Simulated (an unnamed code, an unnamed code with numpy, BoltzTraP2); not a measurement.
## TlAgF2 (invented, alpha-NaFeO2 type): Seebeck coefficient, 300 K against p-type doping, fitted and tested on a withheld row

System: TlAgF2 (invented, alpha-NaFeO2 type), 1 Ag, 1 Tl and 2 F in the cell, space group R-3m. Cell as run: a = 5.239, b = 5.239, c = 5.239 Å, angles 43.5, 43.5, 43.5°, 4 atoms. From the study “Band extrema and thermoelectric coefficients of TlAgF2 (invented, alpha-NaFeO2 type)”.

Method: DFT LDA, scalar-relativistic, plane waves, PAW (unnamed code). Settings shared by all rows: cutoff 420 eV. Semilocal functionals usually give gaps that are too small, and light masses that are too light along with them. Spin–orbit coupling is left out, which can shift and split bands of the heavier elements. The structure was built on a prototype and is not known to exist; its stability against other structures was not tested.

Boltzmann transport in rigid bands with a constant relaxation time, without phonon drag. Mean of the diagonal.

Results; the value marked ? is withheld:

| p-type doping (cm⁻³) | Seebeck coefficient, 300 K (μV/K) |
| --- | --- |
| 1.000e17 | 960.5 |
| 1.000e18 | 762.1 |
| 3.000e18 | 667.4 |
| 1.000e19 | 563.8 |
| 3.000e19 | 469.4 |
| 1.000e20 | ? |
| 3.000e20 | 274.7 |
| 1.000e21 | 179.4 |

Q: Fit the rows given and predict the Seebeck coefficient, 300 K at p-type doping = 1.000e20 cm⁻³.

**Law.** For a non-degenerate semiconductor the Seebeck coefficient moves by (k/e) ln 10 = 198 μV/K for each decade of carriers, a straight line in log10 n. Only rows with |S| over 200 μV/K (a picked bound, near the onset of degeneracy) and past any maximum of |S| are used. In symbols, S = c0 + c1 log10 n, with Seebeck coefficient, 300 K in μV/K.

**Fit.** Least squares on 6 rows: the means are 18.7385 for log10 n and 616.317 for the value; the sums about the means are Sxx = 7.27229 and Sxy = -1435.51. So c1 = Sxy/Sxx = -197.395 and c0 = 616.317 − c1 × 18.7385 = 4315.2.

| p-type doping (cm⁻³) | log10 n | computed | fit | computed − fit |
| --- | --- | --- | --- | --- |
| 1.000e17 | 17 | 960.5 | 959.48 | 1.02 |
| 1.000e18 | 18 | 762.1 | 762.09 | 0.01 |
| 3.000e18 | 18.477 | 667.4 | 667.93 | -0.53 |
| 1.000e19 | 19 | 563.8 | 564.69 | -0.89 |
| 3.000e19 | 19.477 | 469.4 | 470.54 | -1.14 |
| 3.000e20 | 20.477 | 274.7 | 273.14 | 1.56 |

The slope is -197 μV/K a decade, 99 % of the non-degenerate 198.

**Prediction.** At p-type doping = 1.000e20 cm⁻³, log10 n = 20, so the law predicts 367.30 μV/K. The computed value is 366.7 μV/K, 0.60 below the prediction (0.2 % of it). The row lies between fitted rows, so this is an interpolation. The miss is smaller than the rms residual of the fit, 0.99.

Wall times in the study that this comes from, which may hold more runs than are used here (unnamed code, LDA, TlAgF2, 4 atoms, cutoff 420 eV), all on 2 threads of AMD EPYC 7R43 (Zen 3), shared host:

| run | k-mesh | dense mesh | runs | wall time |
| --- | --- | --- | --- | --- |
| SCF | 6×6×6 | – | 1 | 2.5 s |
| cell relaxation | 6×6×6 | – | 1 | 21 s |
| cell relaxation | 9×9×9 | – | 2 | 21 s each |
| SCF | 9×9×9 | – | 1 | 4.3 s |
| SCF, dense-mesh levels and bands, from a saved state | 9×9×9 | 18×18×18 | 1 | 28 s |
| SCF and states at listed k-points, from a saved state | 9×9×9 | – | 3 | 4.7 to 8.8 s each |

[Hosts, paths, dates, database ids (printed as entryN), source tags and the programs' standing remarks are cut or masked in the printed files.]
